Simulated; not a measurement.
**Dielectric response of HfO2 (110) films**

How well do thin fluorite HfO2 (110) films screen a perpendicular field?

Calculated with an electronic-structure code; plane-wave DFT, PBE, built-in PAW (set soft_1); PAW set soft_1, in the first sound run; inputs show where later runs differ.

Most raw output is cut from this account.

## 1. Set-up

The cell holds 12 atoms: 4 Hf and 8 O. Its edges and angles: a = 3.592 Å, b = 5.080 Å, c = 23.388 Å, α = 90.0°, β = 90.0°, γ = 90.0°. It derives from HfO2 (fluorite HfO2). Vacuum lies along c.

## 2. Relaxing the slab, 12 atoms, units 4

The structure is relaxed first, because levels and dipoles at a surface follow the positions of the outer atoms.

The input, input.yaml:

```yaml
crystal:
  lattice:
    - [3.59210245, 0.0, 0.0]
    - [0.0, 5.08, 0.0]
    - [0.0, 0.0, 23.3881536726]
  atoms:
    - { symbol: Hf, position: [0.5, 0.5, 0.384810196] }
    - { symbol: O, position: [0.0, 0.75, 0.384810196] }
    - { symbol: O, position: [0.0, 0.25, 0.384810196] }
    - { symbol: Hf, position: [0.0, 0.0, 0.4616033987] }
    - { symbol: O, position: [0.5, 0.25, 0.4616033987] }
    - { symbol: O, position: [0.5, 0.75, 0.4616033987] }
    - { symbol: Hf, position: [0.5, 0.5, 0.5383966013] }
    - { symbol: O, position: [0.0, 0.75, 0.5383966013] }
    - { symbol: O, position: [0.0, 0.25, 0.5383966013] }
    - { symbol: Hf, position: [0.0, 0.0, 0.615189804] }
    - { symbol: O, position: [0.5, 0.25, 0.615189804] }
    - { symbol: O, position: [0.5, 0.75, 0.615189804] }
kpoints:
  mp_grid: { grid: [8, 6, 1] }
hamiltonian:
  xc: pbe
  pseudopotentials: { kind: paw, paw: { folder: soft_1 } }
scf:
  occupations: { method: fixed }
  convergence: { dr2_threshold: 1.0e-09 }
efield:
  axis: 3
  dipole_correction: true
  ramp_position: 0.97
  ramp_width: 0.06
relax:
  f_tol: 0.003
  max_steps: 100
output:
  eigenvalues: true
  write_potential: true
  write_density: true
  volumetric_format: npy
```

Started as:

```console
dft run input.yaml --threads 4 --pin off --max-ram 8192MiB --backend cpu --events-out ev --progress --plain --runs-dir out
```

Run time: 4.1 min. Hardware: 4 threads of Arm Neoverse V1, shared host; peak memory 1.4 GiB.

Relaxation path:

```
step  energy less that of the first step (eV)  largest force component (eV/Å)
   1                                   0.0000                          4.1285
   2                                  -1.3694                          2.1758
   3                                  -1.7439                          1.1921
   4                                  -1.9070                          0.2457
   5                                  -1.9115                          0.0942
   6                                  -1.9121                          0.0523
   7                                  -1.9123                          0.0018
```

Forces are held to the 4 operations that the run works with; a distortion that breaks them can't arise in this run.

The atoms that moved most (Å):

```
atom     dx      dy      dz  length
 Hf7  0.000   0.000   0.313   0.313
 Hf4  0.000   0.000  -0.313   0.313
Hf10  0.000   0.000  -0.239   0.239
 Hf1  0.000   0.000   0.239   0.239
 O11  0.000  -0.053   0.090   0.105
 O12  0.000   0.053   0.090   0.105
  O2  0.000  -0.053  -0.090   0.105
  O3  0.000   0.053  -0.090   0.105
```

Numbers from this step:

| Item | Value |
| --- | --- |
| gap on the k-mesh | 3.297 eV |
| dipole along the normal | 1.69e-8 e·Å |
| ionisation energy, upper face | 5.243 eV |
| electron affinity, upper face | 1.946 eV |

Running mean over 1.796 Å of the planar mean; the ramp of the sawtooth is left out. Electron's electrostatic potential energy less the highest filled level against z:

```
z (Å)  electron's electrostatic potential energy less the highest filled level (eV)
  3.0                                                                          5.24
  3.5                                                                          5.24
  4.0                                                                          5.24
  4.5                                                                          5.24
  5.0                                                                          5.24
  5.5                                                                          5.24
  6.0                                                                          5.23
  6.5                                                                          5.20
  7.0                                                                          5.06
  7.5                                                                          4.26
  8.0                                                                          1.27
  8.5                                                                         -2.55
  9.0                                                                         -5.55
  9.5                                                                         -7.44
 10.0                                                                         -7.81
 10.5                                                                         -6.97
 11.0                                                                         -4.83
 11.5                                                                         -3.41
 12.0                                                                         -3.58
 12.5                                                                         -5.32
 13.0                                                                         -7.31
 13.5                                                                         -7.81
 14.0                                                                         -7.16
 14.5                                                                         -4.93
 15.0                                                                         -1.75
 15.5                                                                          2.12
 16.0                                                                          4.58
 16.5                                                                          5.11
 17.0                                                                          5.22
 17.5                                                                          5.24
 18.0                                                                          5.24
 18.5                                                                          5.24
 19.0                                                                          5.24
 19.5                                                                          5.24
 20.0                                                                          5.24
```

The relaxation took 7 steps and lowered the energy by 1.9 eV; the largest force on the free atoms ends at 0.0018 eV/Å.

The gap is 3.30 eV, with the valence edge 5.24 eV and the conduction edge 1.95 eV under the upper vacuum level.

## 3. Single point, 12 atoms, units 4, field 0.1 V/Å

A sawtooth potential applies the field, turning back in the middle of the vacuum. With the dipole correction the typed value is the field outside the slab. The induced dipole is small, so the SCF threshold is tight.

The input, input.yaml:

```yaml
crystal:
  lattice:
    - [3.59210245, 0.0, 0.0]
    - [0.0, 5.08, 0.0]
    - [0.0, 0.0, 23.3881536726]
  atoms:
    - { symbol: Hf, position: [0.5, 0.5, 0.3950337745] }
    - { symbol: O, position: [0.0, 0.7394818722, 0.3809528978] }
    - { symbol: O, position: [0.0, 0.2605181278, 0.3809528978] }
    - { symbol: Hf, position: [0.0, 0.0, 0.4482291467] }
    - { symbol: O, position: [0.5, 0.2446563619, 0.4607536836] }
    - { symbol: O, position: [0.5, 0.7553436381, 0.4607536836] }
    - { symbol: Hf, position: [0.5, 0.5, 0.5517708547] }
    - { symbol: O, position: [0.0, 0.7446563629, 0.539246315] }
    - { symbol: O, position: [0.0, 0.2553436371, 0.539246315] }
    - { symbol: Hf, position: [0.0, 0.0, 0.6049662252] }
    - { symbol: O, position: [0.5, 0.2394818717, 0.619047103] }
    - { symbol: O, position: [0.5, 0.7605181283, 0.619047103] }
kpoints:
  mp_grid: { grid: [8, 6, 1] }
hamiltonian:
  xc: pbe
  pseudopotentials: { kind: paw, paw: { folder: soft_1 } }
scf:
  occupations: { method: fixed }
  convergence: { dr2_threshold: 1.0e-10 }
efield:
  axis: 3
  dipole_correction: true
  ramp_position: 0.9663
  ramp_width: 0.0675
  amplitude: 0.1
output:
  write_potential: true
  write_density: true
  volumetric_format: npy
```

Run time: 45 s. Hardware: 4 threads; peak memory 1.5 GiB; 3 min of CPU time.

Numbers from this step:

- gap on the k-mesh: 3.242 eV
- dipole along the normal: 0.06303 e·Å

The dipole is 0.0630 e·Å, and the gap on the mesh 3.242 eV.

## 4. Single point, 12 atoms, units 4, field -0.1 V/Å

Edit input.yaml of step 3 so:

```diff
@@ -31,3 +31,3 @@
   ramp_width: 0.0675
-  amplitude: 0.1
+  amplitude: -0.1
 output:
```

Run time: 46 s. Hardware: 4 threads; peak memory 1.5 GiB.

The dipole is -0.0630 e·Å, and the gap on the mesh 3.242 eV.

## 5. Response with the atoms held, 12 atoms, units 4

This step: plane-wave DFT, PBE, built-in PAW (set soft_1); response to a field along the normal, atoms held; PAW set soft_1.

The two fields give this film's response with the atoms held: the electronic part.

Numbers from this step:

- equivalent conductor thickness p/(ε₀AE): 6.250 Å
- distance between the outer atoms: 5.569 Å
- thickness: 7.184 Å

Local field over the applied field, running mean. From the potentials at -0.1 and 0.1 V/Å; running mean over 1.796 Å, taken twice. The local field over applied field by z:

z (Å), local field over applied field and a bar from the least value:
```
     3.95      1.000 ##############################
     4.39      0.999 ##############################
     4.82      0.998 ##############################
     5.26      0.995 ##############################
     5.55      0.991 ##############################
     5.99      0.977 #############################
     6.43      0.945 ############################
     6.87      0.882 ##########################
     7.31      0.781 ######################
     7.75      0.643 #################
     8.19      0.488 ############
     8.62      0.344 #######
     8.92      0.267 ####
     9.36      0.188 #
     9.79      0.159 
    10.23      0.168 
    10.67      0.199 #
    11.11      0.235 ###
    11.55      0.255 ###
    11.84      0.255 ###
    12.28      0.235 ###
    12.72      0.199 #
    13.16      0.168 
    13.59      0.159 
    14.03      0.188 #
    14.47      0.267 ####
    14.76      0.344 #######
    15.20      0.488 ############
    15.64      0.643 #################
    16.08      0.781 ######################
    16.52      0.882 ##########################
    16.96      0.945 ############################
    17.39      0.977 #############################
    17.83      0.991 ##############################
    18.13      0.995 ##############################
    18.56      0.998 ##############################
    19.00      0.999 ##############################
    19.44      1.000 ##############################
```

Electrons, planar mean, per unit field. Table of induced electron density by z:

z (Å), induced electron density (e/Å³ per V/Å) and a bar from the least value:
```
      4.0    0.00000 ##############
      4.5    0.00000 ##############
      5.0    0.00001 ##############
      5.5    0.00003 ##############
      6.0    0.00010 ###############
      6.5    0.00029 ################
      7.0    0.00077 ##################
      7.5    0.00187 #######################
      8.0    0.00338 ##############################
      8.5    0.00236 #########################
      9.0    0.00149 #####################
      9.5   -0.00100 ##########
     10.0    0.00052 #################
     10.5   -0.00067 ###########
     11.0   -0.00121 #########
     11.5   -0.00090 ##########
     12.0    0.00129 ####################
     12.5    0.00128 ####################
     13.0   -0.00002 ##############
     13.5   -0.00009 ##############
     14.0    0.00051 #################
     14.5   -0.00143 ########
     15.0   -0.00302 
     15.5   -0.00310 
     16.0   -0.00156 #######
     16.5   -0.00063 ###########
     17.0   -0.00023 #############
     17.5   -0.00007 ##############
     18.0   -0.00002 ##############
     18.5   -0.00001 ##############
     19.0    0.00000 ##############
```

By hand: between -0.1 and 0.1 V/Å the dipole changes by 0.1261 e·Å, a slope of 0.6303 e·Å²/V. A perfect conductor of thickness t has p = ε₀AEt, so t = 180.95 × 0.6303 / 18.248 = 6.25 Å (e/ε₀ = 180.95 V·Å, A in Å²).

The induced dipole is that of a conductor 6.25 Å thick.

## 6. Field on, atoms free, 12 atoms, field 0.05 V/Å

This step: plane-wave DFT, PBE, built-in PAW (set soft_1); PAW set soft_1.

Now the atoms may follow the field. A weak field makes forces of meV/Å to tens of meV/Å, so the force tolerance is set well below the usual one.

Edit input.yaml of step 4 so:

```diff
@@ -29,5 +29,8 @@
   dipole_correction: true
-  ramp_position: 0.9663
-  ramp_width: 0.0675
-  amplitude: -0.1
+  ramp_position: 0.97
+  ramp_width: 0.06
+  amplitude: 0.05
+relax:
+  f_tol: 0.0006
+  max_steps: 70
 output:
```

The job ended after 1.9 min (4 threads; peak memory 1.3 GiB).

No atom moved by 0.005 Å in the relaxation.

This step gave:

```
gap on the k-mesh       : 3.295 eV
dipole along the normal : 0.03654 e·Å
```

The relaxation took 5 steps and lowered the energy by 1.3e-4 eV; the largest force on the free atoms ends at 2.8e-4 eV/Å.

The dipole is 0.0365 e·Å, and the gap on the mesh 3.295 eV.

## 7. Field on, atoms free, 12 atoms, field -0.05 V/Å

The opposite sign, again from the field-free geometry; the difference of the two cancels what relaxes without a field.

Edit input.yaml of step 6 so:

```diff
@@ -31,3 +31,3 @@
   ramp_width: 0.06
-  amplitude: 0.05
+  amplitude: -0.05
 relax:
```

The job ended after 1.9 min (4 threads; peak memory 1.3 GiB; 7.5 min of CPU time).

No atom moved by 0.005 Å in the relaxation.

The relaxation took 5 steps and lowered the energy by 1.3e-4 eV; the largest force on the free atoms ends at 2.8e-4 eV/Å.

The dipole is -0.0365 e·Å, and the gap on the mesh 3.295 eV.

## 8. Response with the atoms relaxed, 12 atoms, units 4

This step: plane-wave DFT, PBE, built-in PAW (set soft_1); response to a field along the normal, atoms relaxed; PAW set soft_1.

The two relaxed runs give the static response.

Numbers from this step:

```yaml
equivalent_conductor_thickness_p_eps_0ae: 7.247 Å
```

Local field over the applied field, running mean. From the potentials at -0.05 and 0.05 V/Å; running mean over 1.796 Å, taken twice. Local field over applied field against z:

z (Å), local field over applied field and a bar from the least value:
```
      4.0      1.000 ##############################
      4.5      0.999 ##############################
      5.0      0.998 ##############################
      5.5      0.992 ##############################
      6.0      0.978 #############################
      6.5      0.936 ############################
      7.0      0.844 ##########################
      7.5      0.710 ######################
      8.0      0.535 #################
      8.5      0.328 ###########
      9.0      0.141 ######
      9.5     -0.017 #
     10.0     -0.067 
     10.5      0.000 ##
     11.0      0.096 #####
     11.5      0.191 #######
     12.0      0.176 #######
     12.5      0.073 ####
     13.0     -0.020 #
     13.5     -0.068 
     14.0      0.015 ##
     14.5      0.180 #######
     15.0      0.374 ############
     15.5      0.580 ##################
     16.0      0.743 #######################
     16.5      0.868 ##########################
     17.0      0.949 #############################
     17.5      0.982 ##############################
     18.0      0.994 ##############################
     18.5      0.998 ##############################
     19.0      0.999 ##############################
```

The induced dipole is that of a conductor 7.25 Å thick.

## 9. Relaxation, 18 atoms, units 6

This step: plane-wave DFT, PBE, built-in PAW (set soft_1); PAW set soft_1.

System of this step: HfO2 (110), 6 units. The cell holds 18 atoms: 6 Hf and 12 O. Its edges and angles: a = 3.592 Å, b = 5.080 Å, c = 26.980 Å, α = 90.0°, β = 90.0°, γ = 90.0°. It derives from HfO2 (fluorite HfO2). Vacuum lies along c.

The next thickness, treated alike, so that differences show the interior and the faces cancel.

The input, input.yaml:

```yaml
crystal:
  lattice:
    - [3.59210245, 0.0, 0.0]
    - [0.0, 5.08, 0.0]
    - [0.0, 0.0, 26.9802561211]
  atoms:
    - { symbol: Hf, position: [0.5, 0.5, 0.3335772633] }
    - { symbol: O, position: [0.0, 0.75, 0.3335772633] }
    - { symbol: O, position: [0.0, 0.25, 0.3335772633] }
    - { symbol: Hf, position: [0.0, 0.0, 0.400146358] }
    - { symbol: O, position: [0.5, 0.25, 0.400146358] }
    - { symbol: O, position: [0.5, 0.75, 0.400146358] }
    - { symbol: Hf, position: [0.5, 0.5, 0.4667154527] }
    - { symbol: O, position: [0.0, 0.75, 0.4667154527] }
    - { symbol: O, position: [0.0, 0.25, 0.4667154527] }
    - { symbol: Hf, position: [0.0, 0.0, 0.5332845473] }
    - { symbol: O, position: [0.5, 0.25, 0.5332845473] }
    - { symbol: O, position: [0.5, 0.75, 0.5332845473] }
    - { symbol: Hf, position: [0.5, 0.5, 0.599853642] }
    - { symbol: O, position: [0.0, 0.75, 0.599853642] }
    - { symbol: O, position: [0.0, 0.25, 0.599853642] }
    - { symbol: Hf, position: [0.0, 0.0, 0.6664227367] }
    - { symbol: O, position: [0.5, 0.25, 0.6664227367] }
    - { symbol: O, position: [0.5, 0.75, 0.6664227367] }
kpoints:
  mp_grid: { grid: [8, 6, 1] }
hamiltonian:
  xc: pbe
  pseudopotentials: { kind: paw, paw: { folder: soft_1 } }
scf:
  occupations: { method: fixed }
  convergence: { dr2_threshold: 1.0e-09 }
efield:
  axis: 3
  dipole_correction: true
  ramp_position: 0.97
  ramp_width: 0.06
relax:
  f_tol: 0.003
  max_steps: 100
output:
  eigenvalues: true
  write_potential: true
  write_density: true
  volumetric_format: npy
  elf: true
```

Run time: 10 min. Hardware: 4 threads; peak memory 2.1 GiB.

Step by step:

```
step  energy less that of the first step (eV)  largest force component (eV/Å)
   1                                   0.0000                          4.1258
   2                                  -1.2276                          1.4825
   3                                  -1.4690                          0.9253
   4                                  -1.6637                          0.3071
   5                                  -1.6824                          0.0803
   6                                  -1.6833                          0.0428
   7                                  -1.6834                          0.0032
   8                                  -1.6834                          0.0003
```

Forces are held to the 4 operations that the run works with; a distortion that breaks them can't arise in this run.

The atoms that moved most (Å):

```
atom     dx      dy      dz  length
 Hf4  0.000   0.000  -0.275   0.275
Hf13  0.000   0.000   0.275   0.275
 Hf1  0.000   0.000   0.201   0.201
Hf16  0.000   0.000  -0.201   0.201
 Hf7  0.000   0.000   0.141   0.141
Hf10  0.000   0.000  -0.141   0.141
  O2  0.000  -0.050  -0.092   0.104
  O3  0.000   0.050  -0.092   0.104
```

The relaxed structure:

```cif
data_structure
_symmetry_space_group_name_H-M 'P 1'
_symmetry_Int_Tables_number 1
_cell_length_a 3.5921
_cell_length_b 5.0800
_cell_length_c 26.9803
_cell_angle_alpha 90.000
_cell_angle_beta 90.000
_cell_angle_gamma 90.000
_cell_volume 492.33
loop_
_atom_site_label
_atom_site_type_symbol
_atom_site_fract_x
_atom_site_fract_y
_atom_site_fract_z
_atom_site_occupancy
Hf1 Hf 0.50000 0.50000 0.34103 1
O2 O 0.00000 0.74018 0.33018 1
O3 O 0.00000 0.25982 0.33018 1
Hf4 Hf 0.00000 0.00000 0.38996 1
O5 O 0.50000 0.24675 0.39880 1
O6 O 0.50000 0.75325 0.39880 1
Hf7 Hf 0.50000 0.50000 0.47194 1
O8 O 0.00000 0.74851 0.46604 1
O9 O 0.00000 0.25149 0.46604 1
Hf10 Hf 0.00000 0.00000 0.52806 1
O11 O 0.50000 0.24851 0.53396 1
O12 O 0.50000 0.75149 0.53396 1
Hf13 Hf 0.50000 0.50000 0.61004 1
O14 O 0.00000 0.74675 0.60120 1
O15 O 0.00000 0.25325 0.60120 1
Hf16 Hf 0.00000 0.00000 0.65897 1
O17 O 0.50000 0.24018 0.66982 1
O18 O 0.50000 0.75982 0.66982 1
```

The relaxation took 8 steps and lowered the energy by 1.7 eV; the largest force on the free atoms ends at 2.9e-4 eV/Å.

The gap is 3.22 eV, with the valence edge 5.04 eV and the conduction edge 1.82 eV under the upper vacuum level.

[end of part 1 of 3]

[Logs are printed without paths, hosts, clocks, repeated set-up lines and the standing remarks that a program may print on its own settings, such as how far it seeks lower states.]

[Hosts, paths, dates, database ids (printed as entryN), source tags and the programs' standing remarks are cut or masked in the printed files.]

[Maps of the electrostatic potential energy from the program leave out the sawtooth potential of an applied field or a dipole correction, so their vacuum need not be flat; planar profiles and work functions include it.]
